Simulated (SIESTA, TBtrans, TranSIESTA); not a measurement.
# Au chain with one bond drawn out by 2.0 Å: electron transport

Aim: the current through Au chain with one bond drawn out by 2.0 Å as the bias grows, with the potential solved under bias. The current runs along the third cell vector; the first and last atoms are layers of the leads.

Calculated with SIESTA 5.4.2, TranSIESTA 5.4.2 and TBtrans 5.4.2; PBE, numerical atomic orbitals (DZP), PseudoDojo norm-conserving files converted to PSML; Green functions with half-infinite leads, in the first sound run; inputs show where later runs differ.

### 1. The structure

The cell holds 10 atoms: 10 Au. Cell: a = 9.000 Å, b = 9.000 Å, c = 28.000 Å, α = 90.0°, β = 90.0°, γ = 90.0°. Regions: left electrode layer, 3 atoms (3 Au); scattering region, 4 atoms (4 Au); right electrode layer, 3 atoms (3 Au). Vacuum lies along a and b. The structure's axis is c.

Coordinates:

```xyz
10
Lattice="9.0000 0.0000 0.0000 0.0000 9.0000 0.0000 0.0000 0.0000 28.0000" Properties=species:S:1:pos:R:3
Au    4.5000    4.5000    1.3000
Au    4.5000    4.5000    3.9000
Au    4.5000    4.5000    6.5000
Au    4.5000    4.5000    9.1000
Au    4.5000    4.5000   11.7000
Au    4.5000    4.5000   16.3000
Au    4.5000    4.5000   18.9000
Au    4.5000    4.5000   21.5000
Au    4.5000    4.5000   24.1000
Au    4.5000    4.5000   26.7000
```

### 2. One principal layer of the lead

First the electrode alone: a periodic run of one principal layer, saved for the self-energies. Its Fermi level is the reference for all that follows.

File ELEC.fdf:

```
SystemLabel ELEC
NumberOfAtoms 3
NumberOfSpecies 1
%block ChemicalSpeciesLabel
  1 79 Au
%endblock ChemicalSpeciesLabel
LatticeConstant 1.0 Ang
%block LatticeVectors
  9.000000 0.000000 0.000000
  0.000000 9.000000 0.000000
  0.000000 0.000000 7.800000
%endblock LatticeVectors
AtomicCoordinatesFormat Ang
%block AtomicCoordinatesAndAtomicSpecies
  4.500000 4.500000 1.300000 1
  4.500000 4.500000 3.900000 1
  4.500000 4.500000 6.500000 1
%endblock AtomicCoordinatesAndAtomicSpecies
XC.Functional GGA
XC.Authors PBE
PAO.BasisSize DZP
PAO.EnergyShift 0.01 Ry
PAO.SplitNorm 0.15
Mesh.Cutoff 300 Ry
ElectronicTemperature 300 K
Spin non-polarized
MaxSCFIterations 200
SCF.MustConverge true
SCF.DM.Tolerance 0.0001
SCF.H.Tolerance 0.001 eV
SCF.Mixer.Method Pulay
SCF.Mixer.Weight 0.1
SCF.Mixer.History 10
WriteMullikenPop 1
%block kgrid.MonkhorstPack
  1 0 0 0.0
  0 1 0 0.0
  0 0 40 0.0
%endblock kgrid.MonkhorstPack
Diag.ParallelOverK true
TS.HS.Save true
```

The run is started by

```bash
$ OMP_NUM_THREADS=1 mpirun -n 4 siesta ELEC.fdf > main.lead.out
```

The log of the run:

```text
[set-up: chosen lines alone; mixer, timer, moment and ruler lines and repeats of a warning are left out throughout]
                           *  WELCOME TO SIESTA  *
reinit: Reading from file ELEC.fdf
reinit: System Label: ELEC
Semicore shell(s) with  8 electrons included in the valence for Au
%block PAO.Basis                 # Define Basis set
# WARNING: This information might be incomplete!
Au                    5                    # Species label, number of l-shells
 n=5   0   1                         # n, l, Nzeta
   2.437
   1.000
 n=6   0   2                         # n, l, Nzeta
   6.130      4.444
   1.000      1.000
 n=5   1   1                         # n, l, Nzeta
   2.867
   1.000
 n=6   1   1                         # n, l, Nzeta
   6.130
   1.000
 n=5   2   2                         # n, l, Nzeta
   4.668      3.122
   1.000      1.000
%endblock PAO.Basis
siesta: System type = chain
initatomlists: Number of atoms, orbitals, and projectors:      3    57    75
redata: Spin configuration                          = none
redata: Mesh Cutoff                                 =   300.0000 Ry
redata: Max. number of SCF Iter                     =      200
Total number of electrons:    57.000000
siesta: k-grid: Number of k-points = 21
Attempting to read DM from file... Failed...
InitMesh: MESH = 96 x 96 x 90 = 829440
InitMesh: Mesh cutoff (required, used) =   300.000   314.456 Ry
[...]
iscf     Eharris(eV)        E_KS(eV)     FreeEng(eV)     dDmax    Ef(eV) dHmax(eV)
   scf:    1   -12036.651964   -12069.793322   -12069.800829  2.848698 -1.172447 18.650198
   scf:    2   -12085.591232   -12078.174065   -12078.185500  0.502005 -2.370874 13.210020
   scf:    3   -12088.149033   -12086.633896   -12086.642523  1.531197 -5.346109  0.903008
   scf:    4   -12086.679911   -12086.687091   -12086.702963  0.134596 -5.117429  0.356707
   scf:    5   -12086.693511   -12086.691547   -12086.706920  0.034864 -5.230341  0.045730
   scf:    6   -12086.691497   -12086.691522   -12086.706924  0.000491 -5.233473  0.051174
   scf:    7   -12086.691103   -12086.691398   -12086.707091  0.008852 -5.222882  0.012846
   scf:    8   -12086.691464   -12086.691432   -12086.707098  0.001050 -5.224969  0.005352
mix: Pulay -- inversion failed, > SVD [rank/size] 4 / 7
   scf:    9   -12086.691456   -12086.691444   -12086.707100  0.000310 -5.225494  0.002673
   scf:   10   -12086.691446   -12086.691445   -12086.707100  0.000037 -5.225559  0.002410
   scf:   11   -12086.691448   -12086.691447   -12086.707100  0.000043 -5.225630  0.002093
   scf:   12   -12086.691455   -12086.691451   -12086.707100  0.000134 -5.225811  0.001113
   scf:   13   -12086.691459   -12086.691455   -12086.707100  0.000148 -5.226106  0.000018
   scf:   14   -12086.691455   -12086.691455   -12086.707100  0.000002 -5.226103  0.000007
SCF Convergence by DM+H criterion
max |DM_out - DM_in|         :     0.0000015187
max |H_out - H_in|      (eV) :     0.0000069674
SCF cycle converged after 14 iterations
[...]
siesta: E_KS(eV) =           -12086.6915
[...]
Max    0.000000    constrained
[...]
siesta: Final energy (eV):
siesta:  Band Struct. =   -1935.835544
siesta:       Kinetic =    3495.393377
siesta:       Hartree =    8542.808916
siesta:         Edftu =       0.000000
siesta:       Eso     =       0.000000
siesta:    Ext. field =       0.000000
siesta:         Exch. =   -2005.524824
siesta:         Corr. =    -120.420155
siesta:     Bulk bias =       0.000000
siesta:   Exch.-corr. =   -2125.944979
siesta:  Ion-electron =  -20992.085600
siesta:       Ion-ion =   -1006.863170
siesta:       Ekinion =       0.000000
siesta: D3 dispersion =       0.000000
siesta:         Total =  -12086.691455
siesta:         Fermi =      -5.226103
[...]
WARNING: BASIS_ENTHALPY and BASIS_HARRIS_ENTHALPY files are deprecated. They will be removed in future releases.
[...]
Mulliken Atomic Populations:
Atom #   charge [q] valence [e]  Species
     1     0.000000   19.000000  Au
     2     0.000000   19.000000  Au
     3    -0.000000   19.000000  Au
--------------------
 Total    -0.000000
[...]
Job completed
Job completed
```

Run time: 3.6 s. Hardware: 4 MPI ranks of Arm Neoverse V1, shared host; peak memory 0.66 GiB.

Numbers from this step:

```yaml
free_energy: -12086.7071 eV
fermi_energy: -5.226 eV
orbitals: 57
largest_coupling_past_the_next_principal_layer: 0 eV
```

SIESTA lists orbital radii in bohr. The longest on the lead's atoms, 6.13 bohr, is 3.24 Å, so two such orbitals overlap up to 6.49 Å; the nearest atoms of layers two apart are 10.40 Å apart. The projectors of the pseudopotentials let the Hamiltonian reach a little farther than the overlap.

A principal layer may touch only the next one. The stored Hamiltonian has no element past the next layer.

### 3. Self-consistent junction, 0 V, case first run

This step: PBE, numerical atomic orbitals (DZP), PseudoDojo norm-conserving files converted to PSML; open system by non-equilibrium Green functions (TranSIESTA 5.4.2).

Now the junction itself. A periodic cycle gives a start, then the density is found from Green functions with open boundaries, summed on a complex contour that starts below the deepest valence shell.

File DEV.fdf:

```
SystemLabel DEV
NumberOfAtoms 10
NumberOfSpecies 1
%block ChemicalSpeciesLabel
  1 79 Au
%endblock ChemicalSpeciesLabel
LatticeConstant 1.0 Ang
%block LatticeVectors
  9.000000 0.000000 0.000000
  0.000000 9.000000 0.000000
  0.000000 0.000000 28.000000
%endblock LatticeVectors
AtomicCoordinatesFormat Ang
%block AtomicCoordinatesAndAtomicSpecies
  4.500000 4.500000 1.300000 1
  4.500000 4.500000 3.900000 1
  4.500000 4.500000 6.500000 1
  4.500000 4.500000 9.100000 1
  4.500000 4.500000 11.700000 1
  4.500000 4.500000 16.300000 1
  4.500000 4.500000 18.900000 1
  4.500000 4.500000 21.500000 1
  4.500000 4.500000 24.100000 1
  4.500000 4.500000 26.700000 1
%endblock AtomicCoordinatesAndAtomicSpecies
XC.Functional GGA
XC.Authors PBE
PAO.BasisSize DZP
PAO.EnergyShift 0.01 Ry
PAO.SplitNorm 0.15
Mesh.Cutoff 300 Ry
ElectronicTemperature 300 K
Spin non-polarized
MaxSCFIterations 200
SCF.MustConverge true
SCF.DM.Tolerance 0.002
SCF.H.Tolerance 0.03 eV
TS.SCF.DM.Tolerance 0.0001
TS.SCF.H.Tolerance 2.205e-04 Ry
SCF.Mixer.Method Pulay
SCF.Mixer.Weight 0.1
SCF.Mixer.History 10
WriteMullikenPop 1
%block kgrid.MonkhorstPack
  1 0 0 0.0
  0 1 0 0.0
  0 0 6 0.0
%endblock kgrid.MonkhorstPack
%block TS.Elecs
  Left
  Right
%endblock TS.Elecs
%block TS.Elec.Left
  HS ELEC.TSHS
  chemical-potential Left
  semi-inf-direction -A3
  electrode-position 1
  bulk true
  Eta 0.0001 eV
  Out-of-core true
  tbt.Out-of-core false
%endblock TS.Elec.Left
%block TS.Elec.Right
  HS ELEC.TSHS
  chemical-potential Right
  semi-inf-direction +A3
  electrode-position end -1
  bulk true
  Eta 0.0001 eV
  Out-of-core true
  tbt.Out-of-core false
%endblock TS.Elec.Right
%block TS.ChemPots
  Left
  Right
%endblock TS.ChemPots
%block TS.ChemPot.Left
  mu V/2
  contour.eq
    begin
      C-Left
      T-Left
    end
%endblock TS.ChemPot.Left
%block TS.Contour.C-Left
  part circle
  from -130.0 eV + V/2 to -10 kT + V/2
  points 40
  method g-legendre
%endblock TS.Contour.C-Left
%block TS.Contour.T-Left
  part tail
  from prev to inf
  points 10
  method g-fermi
%endblock TS.Contour.T-Left
%block TS.ChemPot.Right
  mu -V/2
  contour.eq
    begin
      C-Right
      T-Right
    end
%endblock TS.ChemPot.Right
%block TS.Contour.C-Right
  part circle
  from -130.0 eV - V/2 to -10 kT - V/2
  points 40
  method g-legendre
%endblock TS.Contour.C-Right
%block TS.Contour.T-Right
  part tail
  from prev to inf
  points 10
  method g-fermi
%endblock TS.Contour.T-Right
TS.Elecs.Neglect.Principal true
TS.Contours.Eq.Pole 2.5 eV
%block TS.Contours.nEq
  neq
%endblock TS.Contours.nEq
%block TS.Contour.nEq.neq
  part line
  from -|V|/2 - 5 kT to |V|/2 + 5 kT
  delta 0.02 eV
  method mid-rule
%endblock TS.Contour.nEq.neq
SaveElectrostaticPotential true
DM.UseSaveDM true
SolutionMethod transiesta
TS.Voltage 0 eV
TS.SCF.dQ.Converge false
TS.Contours.nEq.Eta 0.005 eV
```

The run is started by

```bash
$ OMP_NUM_THREADS=1 mpirun -n 4 siesta DEV.fdf > main.scf0.out
```

The log of the run:

```text
[set-up: chosen lines alone; mixer, timer, moment and ruler lines and repeats of a warning are left out throughout]
                           *  WELCOME TO SIESTA  *
reinit: Reading from file DEV.fdf
reinit: System Label: DEV
Semicore shell(s) with  8 electrons included in the valence for Au
# WARNING: This information might be incomplete!
siesta: System type = chain
initatomlists: Number of atoms, orbitals, and projectors:     10   190   250
redata: Spin configuration                          = none
redata: Mesh Cutoff                                 =   300.0000 Ry
redata: Max. number of SCF Iter                     =      200
Total number of electrons:   190.000000
siesta: k-grid: Number of k-points = 4
ts: Voltage                                         =    0.0000 Volts
ts: Electronic temperature                          =  300.000000 K
ts: Solution method                                 =    BTD
ts:           >> Electrodes <<
ts: >> Left
ts:   Semi-infinite direction for electrode         = negative wrt. E3
ts:   Chemical shift                                =    0.000000 eV
ts:   Electronic temperature                        =  300.000000 K
ts:   Bulk H, S in electrode region                 =    T
ts: >> Right
ts:   Semi-infinite direction for electrode         = positive wrt. E3
ts:   Chemical shift                                =    0.000000 eV
ts:   Electronic temperature                        =  300.000000 K
ts:   Bulk H, S in electrode region                 =    T
ts:            >> Residual contour <<
ts:    Number of poles                              =   16
ts:          >> Equilibrium contour <<
 Left principal cell is perfect!
 Right principal cell is perfect!
Attempting to read DM, EDM from TSDE file... Failed...
Attempting to read DM from file... Failed...
transiesta: Initialization run using siesta
InitMesh: MESH = 96 x 96 x 300 = 2764800
InitMesh: Mesh cutoff (required, used) =   300.000   314.456 Ry
[...]
iscf     Eharris(eV)        E_KS(eV)     FreeEng(eV)     dDmax    Ef(eV) dHmax(eV)
   scf:    1   -40117.055523   -40229.537197   -40229.539731  3.044383 -1.224971 22.486246
   scf:    2   -40203.077093   -40239.514438   -40239.638788  0.567815 -1.941665 36.836601
   scf:    3   -40249.823807   -40244.828441   -40244.945234  0.037151 -2.078350 33.412372
   scf:    4   -40245.775265   -40274.186003   -40274.283795  1.497029 -4.822081 12.218703
   scf:    5   -40287.364579   -40285.093230   -40285.100609  0.651079 -5.363614  5.539487
   scf:    6   -40285.480088   -40285.422531   -40285.444415  0.198191 -5.333235  6.108883
   scf:    7   -40285.877380   -40286.325178   -40286.397800  0.463225 -5.174373  4.635990
   scf:    8   -40286.867912   -40287.159953   -40287.174403  0.384778 -5.276484  2.228147
   scf:    9   -40287.371547   -40287.374604   -40287.403530  0.171972 -5.188367  0.951530
   scf:   10   -40287.377355   -40287.375995   -40287.405318  0.002452 -5.187420  0.930293
   scf:   11   -40287.157048   -40287.369726   -40287.420665  0.217356 -5.201462  1.124572
   scf:   12   -40287.305884   -40287.340530   -40287.390231  0.024865 -5.193822  1.143278
   scf:   13   -40287.478570   -40287.456738   -40287.505044  0.097368 -5.244948  0.293904
   scf:   14   -40287.421073   -40287.450476   -40287.503533  0.048432 -5.218580  0.394073
   scf:   15   -40287.463476   -40287.460684   -40287.510832  0.029904 -5.244116  0.091339
   scf:   16   -40287.437393   -40287.451978   -40287.508163  0.040047 -5.237261  0.159043
   scf:   17   -40287.462846   -40287.460376   -40287.511205  0.039624 -5.248870  0.073959
   scf:   18   -40287.460552   -40287.460519   -40287.511499  0.003481 -5.250792  0.049436
   scf:   19   -40287.458188   -40287.459484   -40287.511717  0.007032 -5.251199  0.031946
   scf:   20   -40287.459611   -40287.459551   -40287.511745  0.001045 -5.251107  0.017878
SCF Convergence by DM+H criterion
max |DM_out - DM_in|         :     0.0010453390
max |H_out - H_in|      (eV) :     0.0178781449
SCF cycle converged after 20 iterations
[...]
*  WELCOME TO TRANSIESTA  *
[...]
transiesta: Charge distribution, target =    190.00000
Total charge                  [Q]  :    190.00000
Device                        [D]  :     75.58672
Left                          [E1] :    56.57843
Left                 / device [C1] :     0.40159
Right                         [E2] :    56.57846
Right                / device [C2] :     0.40159
Other                         [O]  :      0.45322
Excess charge                [dQ]  :  0.00000E+00
ts-q:         D        E1        C1        E2        C2         dQ
ts-q:    75.689    56.578     0.408    56.578     0.408  0.115E+00
[...]
iscf     Eharris(eV)        E_KS(eV)     FreeEng(eV)     dDmax    Ef(eV) dHmax(eV)
ts-scf:    1   -47684.137349   -47683.320697   -47683.320697  0.104334 -5.251107  0.834933
ts-q:    75.482    56.578     0.405    56.578     0.405 -0.976E-01
ts-scf:    2   -47680.783710   -47682.132664   -47682.132664  0.099446 -5.251107  0.893024
ts-q:    75.603    56.578     0.406    56.578     0.406  0.254E-01
ts-scf:    3   -47683.492161   -47682.817562   -47682.817562  0.036080 -5.251107  0.084340
ts-q:    75.593    56.578     0.405    56.578     0.405  0.129E-01
ts-scf:    4   -47682.611520   -47682.715810   -47682.715810  0.014220 -5.251107  0.039957
ts-q:    75.603    56.578     0.403    56.578     0.403  0.193E-01
ts-scf:    5   -47682.646306   -47682.680795   -47682.680795  0.003387 -5.251107  0.062520
ts-q:    75.598    56.578     0.403    56.578     0.403  0.141E-01
ts-scf:    6   -47682.629953   -47682.655825   -47682.655825  0.002372 -5.251107  0.023621
ts-q:    75.582    56.578     0.403    56.578     0.403 -0.152E-02
ts-scf:    7   -47682.494257   -47682.576818   -47682.576818  0.006584 -5.251107  0.099932
ts-q:    75.594    56.578     0.403    56.578     0.403  0.104E-01
ts-scf:    8   -47682.693016   -47682.634045   -47682.634045  0.004784 -5.251107  0.006997
ts-q:    75.598    56.578     0.403    56.578     0.403  0.148E-01
ts-scf:    9   -47682.673786   -47682.653582   -47682.653582  0.000748 -5.251107  0.030309
ts-q:    75.594    56.578     0.403    56.578     0.403  0.101E-01
ts-scf:   10   -47682.607199   -47682.630814   -47682.630814  0.000527 -5.251107  0.010892
ts-q:    75.595    56.578     0.403    56.578     0.403  0.112E-01
ts-scf:   11   -47682.641934   -47682.636287   -47682.636287  0.000115 -5.251107  0.002298
ts-q:    75.595    56.578     0.403    56.578     0.403  0.120E-01
ts-scf:   12   -47682.644192   -47682.640172   -47682.640172  0.000227 -5.251107  0.004408
ts-q:    75.595    56.578     0.403    56.578     0.403  0.116E-01
ts-scf:   13   -47682.636059   -47682.638150   -47682.638150  0.000060 -5.251107  0.000946
SCF Convergence by DM+H criterion
max |DM_out - DM_in|         :     0.0000603939
max |H_out - H_in|      (eV) :     0.0009464955
     Q(TS) - Q(dev)          :     0.0115734258
SCF cycle converged after 13 iterations
[...]
siesta: E_KS(eV) =           -40287.6235
[...]
Max    0.663722    constrained
[...]
Max    0.663722    constrained
[...]
transiesta: Charge distribution, target =    190.00000
Total charge                  [Q]  :    190.01157
Device                        [D]  :     75.59504
Left                          [E1] :    56.57843
Left                 / device [C1] :     0.40322
Right                         [E2] :    56.57846
Right                / device [C2] :     0.40321
Other                         [O]  :      0.45322
Excess charge                [dQ]  :  1.15734E-02
[...]
siesta: Final energy (eV):
siesta:  Band Struct. =   -6436.578244
siesta:       Kinetic =   11663.449475
siesta:       Hartree =   28396.830376
siesta:         Edftu =       0.000000
siesta:       Eso     =       0.000000
siesta:    Ext. field =       0.000000
siesta:         Exch. =   -6687.159688
siesta:         Corr. =    -401.119473
siesta:     Bulk bias =       0.000000
siesta:   Exch.-corr. =   -7088.279161
siesta:  Ion-electron =  -69808.980522
siesta:       Ion-ion =   -3450.643632
siesta:       Ekinion =       0.000000
siesta: D3 dispersion =       0.000000
siesta:         Total =  -40287.623463
ts:         E-dN  =       0.000000
ts:     Band Stru =   -2566.411894
ts:       Kinetic =    4672.850113
ts:      Ion-elec =  -70213.395847
ts:         Total =  -47682.638150
siesta:         Fermi =      -5.251107
siesta: Atomic forces (eV/Ang):
siesta:      1    0.000000    0.000000   -0.124175
siesta:      2    0.000000   -0.000000    0.155907
siesta:      3   -0.000000   -0.000000   -0.095824
siesta:      4    0.000000   -0.000000    0.516561
siesta:      5    0.000000   -0.000000   -0.663717
siesta:      6   -0.000000   -0.000000    0.663722
siesta:      7   -0.000000    0.000000   -0.516618
siesta:      8    0.000000   -0.000000    0.095812
siesta:      9    0.000000    0.000000   -0.155875
siesta:     10   -0.000000   -0.000000    0.124206
siesta: ----------------------------------------
siesta:    Tot    0.000000   -0.000000    0.000000
[...]
WARNING: BASIS_ENTHALPY and BASIS_HARRIS_ENTHALPY files are deprecated. They will be removed in future releases.
[...]
Mulliken Atomic Populations:
Atom #   charge [q] valence [e]  Species
     1    -0.002623   19.002623  Au
     2     0.004963   18.995037  Au
     3    -0.008988   19.008988  Au
     4    -0.050901   19.050901  Au
     5     0.051769   18.948231  Au
     6     0.051771   18.948229  Au
     7    -0.050891   19.050891  Au
     8    -0.009000   19.009000  Au
     9     0.004957   18.995043  Au
    10    -0.002630   19.002630  Au
--------------------
 Total    -0.011573
[...]
dhscf: Vacuum level (max, mean) =    0.107722   -0.004621 eV
[...]
Job completed
Job completed
```

Elapsed: 20 s, on 4 MPI ranks; peak memory 0.97 GiB.

Numbers from this step:

- orbitals: 190
- excess charge of the open region: 0.0116 e

The open region is not held to a fixed charge; it ends 0.012 electron over neutrality, which is small.

(Part 1 of 4 ends here.)

[Logs are printed without paths, hosts, clocks, repeated set-up lines and the standing remarks that a program may print on its own settings, such as how far it seeks lower states.]

[Hosts, paths, dates, database ids (printed as entryN), source tags and the programs' standing remarks are cut or masked in the printed files.]

[The hand estimate by Mott's formula is printed only where it lies within 25 % of the full integral.]
